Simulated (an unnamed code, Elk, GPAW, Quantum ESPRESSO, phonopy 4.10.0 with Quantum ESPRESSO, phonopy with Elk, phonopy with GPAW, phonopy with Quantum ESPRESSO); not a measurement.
**GaSn (Pm-3m): zone-centre modes from displaced atoms**

Aim: the zone-centre modes of GaSn (Pm-3m) from the forces on displaced atoms, in more than one program.

Method: DFT LDA, plane waves, GBRV ultrasoft pseudopotentials (first level), in Quantum ESPRESSO 7.5.

The structure was built from a prototype and need not be the compound's stable phase.

## 1. The starting structure

It takes space group Pm-3m (No. 221, cubic). The conventional cell has a = 3.548 Å, b = 3.548 Å, c = 3.548 Å, α = 90.00°, β = 90.00°, γ = 90.00°. Nearest to Ga lie 8 Sn at 3.07 Å. Nearest to Sn lie 8 Ga at 3.07 Å. Farther neighbours are not listed.

## 2. A probe with smearing

A cheap run with smearing and empty bands tells whether the crystal has a gap, which sets the smearing width and the k meshes later on.

This step: DFT LDA, scalar-relativistic, plane waves, PAW; PAW set soft_1 (unnamed code).

The input, input.yaml:

```yaml
crystal:
  lattice:
    - [3.54764772, 0.0, 0.0]
    - [0.0, 3.54764772, 0.0]
    - [0.0, 0.0, 3.54764772]
  atoms:
    - { symbol: Ga, position: [0.0, 0.0, 0.0] }
    - { symbol: Sn, position: [0.5, 0.5, 0.5] }
kpoints:
  mp_grid: { grid: [6, 6, 6] }
hamiltonian:
  xc: lda
  pseudopotentials: { kind: paw, paw: { folder: soft_1 }, xc_functional: pbe }
scf:
  occupations: { method: gaussian, width: 0.1 }
output:
  forces: true
  stress: true
  eigenvalues: true
```

Launch:

```console
dft run input.yaml --threads 2 --pin off --max-ram 5120MiB --backend cpu --events-out ev --progress --plain --runs-dir out
```

Numbers of over 12 decimals in the logs are rounded to 6 here.

The program printed:

```text
Engine: dft, x86_64-unknown-linux-gnu
Pseudopotentials: kind: paw
Pseudopotential: Ga, paw, valence charge 13, recommended cutoff 420 eV (normal), soft_1/Ga.paw
Pseudopotential: Sn, paw, valence charge 14, recommended cutoff 420 eV (normal), soft_1/Sn.paw
Functional definition: SPW92
  exchange = slater_x
  correlation = pw_c
Crystal: 2 atoms, lattice volume = 44.650 Å³
Basis set: ecut = 420 eV, 895 PW (Γ)
Bands: 18, of which v1, the nominal top of the filled ones, is band 14 counted from 1 (13 counted from 0)
Symmetry: 48 space group operations
Space group: Pm-3m (ITA 221), of the structure as read, at distance tolerance 3.5e-5 Å
k-points: 20 of 216
Non-local potential: Ga, projectors of the file, l = 0: 2, l = 1: 2, l = 2: 3, l = 3: 1
Non-local potential: Sn, projectors of the file, l = 0: 2, l = 1: 2, l = 2: 2, l = 3: 1
[...]
E_core_change = 2.153372  (= ΣΔE_core)
  E_smearing   = -0.010938  (= −TS)
  E_closure    = 0.000000  (closes the sum)
  Σ components = -9586.357438   (vs F -9586.357438, Δ=0.00e0)
--- Forces (eV/Å), atoms counted from 1 ---
  atom   1  Ga    -0.00000000     0.00000000    -0.00000000
  atom   2  Sn     0.00000000    -0.00000000    -0.00000000
  max |Σ_I F_I| component: 4.89e-29 eV/Å
--- Stress (GPa, compression-positive) ---
       -2.343043      -0.000000       0.000000
        0.000000      -2.343043       0.000000
       -0.000000       0.000000      -2.343043
  P = ⅓ Tr σ = -2.3430 GPa (-23.430 kbar)
--- Band table (eV; the first three rows and the last of 20) ---
  k-point 0: bands = [... 10 lower, -0.7919, 9.8841, 10.9390, 10.9390, 10.9390, 15.3434, 15.3434, 20.7092, ... 4 higher]
  k-point 1: bands = [... 10 lower, -0.4499, 7.6099, 11.3255, 11.3255, 11.7804, 15.6196, 17.6444, 19.0864, ... 4 higher]
  k-point 2: bands = [... 10 lower, 0.5735, 4.7648, 12.4543, 12.4543, 12.7726, 16.4542, 16.5190, 16.6624, ... 4 higher]
  k-point 19: bands = [... 10 lower, 6.0731, 7.1134, 9.2791, 9.2791, 9.2791, 10.0962, 10.0962, 10.0962, ... 4 higher]
[key lines of the parts left out:]
SCF converged after 8 iterations
Free energy (F): -9586.357438 eV
Fermi energy:    10.654511 eV
```

Wall time 0.73 s (2 threads of AMD EPYC 7B13 (Zen 3), shared host); peak memory 0.35 GiB.

Worked out from the results:

| Quantity | Value |
| --- | --- |
| pressure | -2.343 GPa |
| volume per atom | 22.33 Å³ |
| gap on the k-mesh | 0 eV |

No gap opens on this mesh, so smearing is kept; the start stands at -2.3 GPa.

## 3. Relaxing the cell, Quantum ESPRESSO LDA

A level has its own equilibrium cell, which is sought here; levels that aren't relaxed below take the first one's cell. Plane waves with GBRV ultrasoft potentials: the basis doesn't move with the atoms and converges with the cutoff.

This step: DFT LDA, plane waves, GBRV ultrasoft pseudopotentials (Quantum ESPRESSO 7.5).

The input, relax.py:

```python
import os
import numpy as np
from ase.io import read, write
from ase.calculators.espresso import Espresso, EspressoProfile
from ase.constraints import FixSymmetry
from ase.optimize import BFGS
from ase.filters import FrechetCellFilter

def calculator(label):
    return Espresso(profile=EspressoProfile(command='mpirun -n 2 pw.x -nk 2', pseudo_dir=os.path.abspath('pseudo')), directory=label,
                    pseudopotentials={'Ga': 'Ga.upf', 'Sn': 'Sn.upf'}, kpts=(12, 12, 12),
                    input_data=dict(ecutwfc=61.0, ecutrho=366.0, occupations='smearing', smearing='fd', degauss=0.00735, conv_thr=1e-10,
                                    mixing_beta=0.7, electron_maxstep=200, tprnfor=True, tstress=True))

atoms = read('POSCAR')
atoms.set_constraint(FixSymmetry(atoms, symprec=1e-3))
atoms.calc = calculator('relax')
opt = BFGS(FrechetCellFilter(atoms), trajectory='relax.traj')
if not opt.run(fmax=0.002, steps=80):
    raise RuntimeError('relaxation not converged')
print('cell', atoms.cell.cellpar().round(4), 'volume per atom', round(atoms.get_volume() / len(atoms), 4))
```

The input, POSCAR:

```
Ga Sn
 1.0000000000000000
     3.5476477200000001    0.0000000000000000    0.0000000000000000
     0.0000000000000000    3.5476477200000001    0.0000000000000000
     0.0000000000000000    0.0000000000000000    3.5476477200000001
 Ga  Sn 
   1   1
Direct
  0.0000000000000000  0.0000000000000000  0.0000000000000000
  0.5000000000000000  0.5000000000000000  0.5000000000000000
```

Launch:

```console
python relax.py
```

The program printed:

```text
[clock times left out]
Step          Energy          fmax
BFGS:    0    -7807.889676        0.296461
BFGS:    1    -7807.892881        0.250059
BFGS:    2    -7807.899282        0.016199
BFGS:    3    -7807.899463        0.000316
cell [ 3.5024  3.5024  3.5024 90.     90.     90.    ] volume per atom 21.4817
```

The steps of the relaxation:

| step | energy less that of the first step (eV) | volume (Å³) |
| --- | --- | --- |
| 1 | 0.0000 | 44.65 |
| 2 | -0.0032 | 44.37 |
| 3 | -0.0096 | 42.87 |
| 4 | -0.0098 | 42.96 |

| conventional cell, symmetrised | before | after | change |
| --- | --- | --- | --- |
| a (Å) | 3.548 | 3.502 | -1.3 % |
| b (Å) | 3.548 | 3.502 | -1.3 % |
| c (Å) | 3.548 | 3.502 | -1.3 % |
| volume (Å³/atom) | 22.33 | 21.48 | -3.8 % |

The relaxed structure:

```cif
data_structure
_symmetry_space_group_name_H-M 'P 1'
_symmetry_Int_Tables_number 1
_cell_length_a 3.5024
_cell_length_b 3.5024
_cell_length_c 3.5024
_cell_angle_alpha 90.000
_cell_angle_beta 90.000
_cell_angle_gamma 90.000
_cell_volume 42.96
loop_
_atom_site_label
_atom_site_type_symbol
_atom_site_fract_x
_atom_site_fract_y
_atom_site_fract_z
_atom_site_occupancy
Ga1 Ga 0.00000 0.00000 0.00000 1
Sn2 Sn 0.50000 0.50000 0.50000 1
```

Worked out from the results:

- volume per atom: 21.48 Å³

The cutoff is raised for this step, since the stress converges more slowly than the forces and a low one would shrink the cell.

## 4. Displaced cells, Quantum ESPRESSO LDA (own cell)

At the zone centre all cells move alike, so single atoms of the unit cell are moved, by 0.02 Å along the few directions that symmetry leaves unlike.

The input, forces.py:

```python
import os
import numpy as np
from ase.io import read, write
from ase.calculators.espresso import Espresso, EspressoProfile
from glob import glob

def calculator(label):
    return Espresso(profile=EspressoProfile(command='mpirun -n 2 pw.x -nk 2', pseudo_dir=os.path.abspath('pseudo')), directory=label,
                    pseudopotentials={'Ga': 'Ga.upf', 'Sn': 'Sn.upf'}, kpts=(12, 12, 12),
                    input_data=dict(ecutwfc=45.0, ecutrho=270.0, occupations='smearing', smearing='fd', degauss=0.00735, conv_thr=1e-10,
                                    mixing_beta=0.7, electron_maxstep=200, tprnfor=True, tstress=False))

forces = []
for name in sorted(glob('POSCAR-*')):
    atoms = read(name, format='vasp')
    atoms.calc = calculator(name.replace('POSCAR', 'disp'))
    forces.append(atoms.get_forces())
    print(name, 'energy', round(atoms.get_potential_energy(), 6), 'eV  largest force', round(float(abs(forces[-1]).max()), 5), 'eV/A', flush=True)
np.save('forces.npy', np.array(forces))
```

The input, POSCAR:

```
Ga Sn
 1.0000000000000000
     3.5024051000000007    0.0000000000000000    0.0000000000000000
     0.0000000000000000    3.5024051000000007    0.0000000000000000
     0.0000000000000000    0.0000000000000000    3.5024051000000007
 Ga  Sn 
   1   1
Direct
  0.0000000000000000  0.0000000000000000  0.0000000000000000
  0.5000000000000000  0.5000000000000000  0.5000000000000000
```

The input, displace.py:

```python
import phonopy
from phonopy.interface.calculator import read_crystal_structure, write_supercells_with_displacements

cell, info = read_crystal_structure('POSCAR', interface_mode='vasp')
ph = phonopy.Phonopy(cell, supercell_matrix=[1, 1, 1], primitive_matrix='P')
ph.generate_displacements(distance=0.02)
write_supercells_with_displacements('vasp', ph.supercell, ph.supercells_with_displacements)
ph.save('phonopy_disp.yaml')
print(len(ph.supercells_with_displacements), 'displaced supercells of', len(ph.supercell), 'atoms')
```

Launch:

```console
python displace.py
python forces.py
```

The program printed:

```text
POSCAR-001 energy -7807.762106 eV  largest force 0.03313 eV/A
POSCAR-002 energy -7807.76212 eV  largest force 0.03307 eV/A
```

The largest force component is 0.033 eV/Å. The forces are taken at 45 Ry, well under the cutoff of the relaxation, so they carry a larger basis error.

## 5. From forces to phonons, Quantum ESPRESSO LDA (own cell)

Forces over shifts give the constants, symmetry fills in the rest, and the drift of the forces is removed so that the acoustic modes vanish at Γ.

The input, phonons.py:

```python
import numpy as np
import phonopy

ph = phonopy.load('phonopy_disp.yaml', produce_fc=False, is_nac=False)
f = np.load('forces.npy')
ph.forces = f - f.mean(axis=1, keepdims=True)
ph.produce_force_constants()
ph.symmetrize_force_constants()
ph.run_qpoints([[0, 0, 0]])
print('THz', np.round(ph.qpoints.frequencies[0], 3))
ph.set_irreps([0, 0, 0], degeneracy_tolerance=0.05)
ph.show_irreps()
```

Launch:

```console
python phonons.py
```

The program printed:

```text
THz [-0.    -0.     0.     3.034  3.034  3.034]

-------------------------------
  Irreducible representations
-------------------------------
q-point: [0. 0. 0.]
Point group: m-3m
Point group at q-point: m-3m

Original rotation matrices:

     1         2         3         4         5         6
 --------  --------  --------  --------  --------  --------
  1  0  0  -1  0  0   0 -1  0   0  1  0  -1  0  0   1  0  0
  0  1  0   0 -1  0   1  0  0  -1  0  0   0 -1  0   0  1  0
  0  0  1   0  0 -1   0  0  1   0  0 -1   0  0  1   0  0 -1

     7         8         9        10        11        12
 --------  --------  --------  --------  --------  --------
  0  1  0   0 -1  0   1  0  0  -1  0  0   0 -1  0   0  1  0
 -1  0  0   1  0  0   0 -1  0   0  1  0  -1  0  0   1  0  0
  0  0  1   0  0 -1   0  0 -1   0  0  1   0  0 -1   0  0  1

    13        14        15        16        17        18
 --------  --------  --------  --------  --------  --------
 -1  0  0   1  0  0   0  1  0   0 -1  0   0  0  1   0  0 -1
  0  1  0   0 -1  0   1  0  0  -1  0  0   1  0  0  -1  0  0
  0  0 -1   0  0  1   0  0 -1   0  0  1   0  1  0   0 -1  0

    19        20        21        22        23        24
 --------  --------  --------  --------  --------  --------
  0  0  1   0  0 -1   0  0  1   0  0 -1   0  0  1   0  0 -1
  0 -1  0   0  1  0  -1  0  0   1  0  0   0  1  0   0 -1  0
  1  0  0  -1  0  0   0 -1  0   0  1  0  -1  0  0   1  0  0

    25        26        27        28        29        30
 --------  --------  --------  --------  --------  --------
  0  0 -1   0  0  1   0  0 -1   0  0  1   0  0 -1   0  0  1
  1  0  0  -1  0  0   0 -1  0   0  1  0  -1  0  0   1  0  0
  0 -1  0   0  1  0  -1  0  0   1  0  0   0  1  0   0 -1  0

    31        32        33        34        35        36
 --------  --------  --------  --------  --------  --------
  0  0 -1   0  0  1   0  1  0   0 -1  0   1  0  0  -1  0  0
[...]
37        38        39        40        41        42
 --------  --------  --------  --------  --------  --------
[...]
43        44        45        46        47        48
 --------  --------  --------  --------  --------  --------
[...]
Transformation matrix:

 1.000  0.000  0.000
 0.000  1.000  0.000
 0.000  0.000  1.000

Rotation matrices after transformation matrix:

     E         i        C4        S4       C4^2       sgh
 --------  --------  --------  --------  --------  --------
[...]
C4        S4       C4^2       sgh       C2        sgd
 --------  --------  --------  --------  --------  --------
[...]
C4^2       sgh       C2        sgd       C3        S6
 --------  --------  --------  --------  --------  --------
[...]
C2        sgd       C3        S6        C4        S4
 --------  --------  --------  --------  --------  --------
[...]
C3        S6        C2        sgd       C3        S6
 --------  --------  --------  --------  --------  --------
[...]
C4        S4        C3        S6        C4        S4
 --------  --------  --------  --------  --------  --------
[...]
0  1  0   0 -1  0   0  0  1   0  0 -1   0  0  1   0  0 -1
  1  0  0  -1  0  0   1  0  0  -1  0  0   0 -1  0   0  1  0

    C3        S6        C2        sgd       C3        S6
 --------  --------  --------  --------  --------  --------
  0 -1  0   0  1  0  -1  0  0   1  0  0   0 -1  0   0  1  0
  0  0  1   0  0 -1   0  0  1   0  0 -1   0  0 -1   0  0  1
 -1  0  0   1  0  0   0  1  0   0 -1  0   1  0  0  -1  0  0

    C2        sgd       C3        S6        C4        S4
 --------  --------  --------  --------  --------  --------
 -1  0  0   1  0  0   0  1  0   0 -1  0   1  0  0  -1  0  0
  0  0 -1   0  0  1   0  0 -1   0  0  1   0  0 -1   0  0  1
  0 -1  0   0  1  0  -1  0  0   1  0  0   0  1  0   0 -1  0

Character table:

  1 (  -0.000): T1u
    ( 3,   0.0) ( 3, 180.0) ( 1,   0.0) ( 1, 180.0) ( 1, 180.0) ( 1,   0.0)
    ( 1,   0.0) ( 1, 180.0) ( 1, 180.0) ( 1,   0.0) ( 1, 180.0) ( 1,   0.0)
    ( 1, 180.0) ( 1,   0.0) ( 1, 180.0) ( 1,   0.0) ( 0,   0.0) ( 0,   0.0)
    ( 1, 180.0) ( 1,   0.0) ( 0,   0.0) ( 0,   0.0) ( 1,   0.0) ( 1, 180.0)
    ( 0,   0.0) ( 0,   0.0) ( 1, 180.0) ( 1,   0.0) ( 0,   0.0) ( 0,   0.0)
    ( 1,   0.0) ( 1, 180.0) ( 0,   0.0) ( 0,   0.0) ( 1,   0.0) ( 1, 180.0)
    ( 0,   0.0) ( 0,   0.0) ( 1, 180.0) ( 1,   0.0) ( 0,   0.0) ( 0,   0.0)
    ( 1, 180.0) ( 1,   0.0) ( 0,   0.0) ( 0,   0.0) ( 1,   0.0) ( 1, 180.0)

  4 (   3.034): T1u
    ( 3,   0.0) ( 3, 180.0) ( 1,   0.0) ( 1, 180.0) ( 1, 180.0) ( 1,   0.0)
    ( 1,   0.0) ( 1, 180.0) ( 1, 180.0) ( 1,   0.0) ( 1, 180.0) ( 1,   0.0)
    ( 1, 180.0) ( 1,   0.0) ( 1, 180.0) ( 1,   0.0) ( 0,   0.0) ( 0,   0.0)
    ( 1, 180.0) ( 1,   0.0) ( 0,   0.0) ( 0,   0.0) ( 1,   0.0) ( 1, 180.0)
    ( 0,   0.0) ( 0,   0.0) ( 1, 180.0) ( 1,   0.0) ( 0,   0.0) ( 0,   0.0)
    ( 1,   0.0) ( 1, 180.0) ( 0,   0.0) ( 0,   0.0) ( 1,   0.0) ( 1, 180.0)
    ( 0,   0.0) ( 0,   0.0) ( 1, 180.0) ( 1,   0.0) ( 0,   0.0) ( 0,   0.0)
    ( 1, 180.0) ( 1,   0.0) ( 0,   0.0) ( 0,   0.0) ( 1,   0.0) ( 1, 180.0)
```

Worked out from the results:

```
highest optical zone-centre mode (no LO-TO term) : 101.2 cm⁻¹
lowest optical zone-centre mode                  : 101.2 cm⁻¹
```

No LO-TO term; unit eigenvectors of the mass-weighted matrix. Modes at Γ, with each element's share of the kinetic energy:

| mode | frequency (cm⁻¹) | symmetry | Ga % | Sn % |
| --- | --- | --- | --- | --- |
| 1 | 0.0 | T1u | 37 | 63 |
| 2 | 0.0 | T1u | 37 | 63 |
| 3 | 0.0 | T1u | 37 | 63 |
| 4 | 101.2 | T1u | 63 | 37 |
| 5 | 101.2 | T1u | 63 | 37 |
| 6 | 101.2 | T1u | 63 | 37 |

Displacements in mode 5 (101.2 cm⁻¹), the largest set to 1:
```
Ga1  0.00  1.00  0.00
Sn2  0.00 -0.59  0.00
```

The lowest optical mode at Γ lies at 101 cm⁻¹.

## 6. Displaced cells, GPAW LDA

Plane waves don't move with the atoms and converge with the cutoff; the PAW setups add fixed atomic parts.

This step: DFT LDA, scalar-relativistic, plane waves, GPAW PAW setups (GPAW 26.7.0).

The input, forces.py:

```python
import os
import numpy as np
from ase.io import read, write
from gpaw import GPAW, PW, FermiDirac
from glob import glob
from ase.parallel import parprint, world

def calculator(label):
    return GPAW(mode=PW(500), xc='LDA', kpts={'size': (12, 12, 12), 'gamma': True}, occupations=FermiDirac(0.1),
                convergence={'forces': 1e-4, 'density': 1e-7}, maxiter=200, txt=label + '.txt')

forces = []
for name in sorted(glob('POSCAR-*')):
    atoms = read(name, format='vasp')
    atoms.calc = calculator(name.replace('POSCAR', 'disp'))
    forces.append(atoms.get_forces())
    parprint(name, 'energy', round(atoms.get_potential_energy(), 6), 'eV  largest force', round(float(abs(forces[-1]).max()), 5), 'eV/A', flush=True)
if world.rank == 0:
    np.save('forces.npy', np.array(forces))
```

POSCAR is that of step 4.

displace.py is that of step 4.

Launch:

```console
python displace.py
mpirun -n 2 gpaw python forces.py
```

The program printed:

```text
POSCAR-001 energy -8.18945 eV  largest force 0.03358 eV/A
POSCAR-002 energy -8.18945 eV  largest force 0.03358 eV/A
```

Worked out from the results:

* net force left over, by displaced cell: 0, 0 eV/Å

The largest force component is 0.034 eV/Å.

(Part 1 of 2 ends here.)

[Host names and launcher messages were left out of these logs when they were recorded.]

[Logs are printed without paths, hosts, clocks, repeated set-up lines and the standing remarks that a program may print on its own settings, such as how far it seeks lower states.]

[Hosts, paths, dates, database ids (printed as entryN), source tags and the programs' standing remarks are cut or masked in the printed files.]
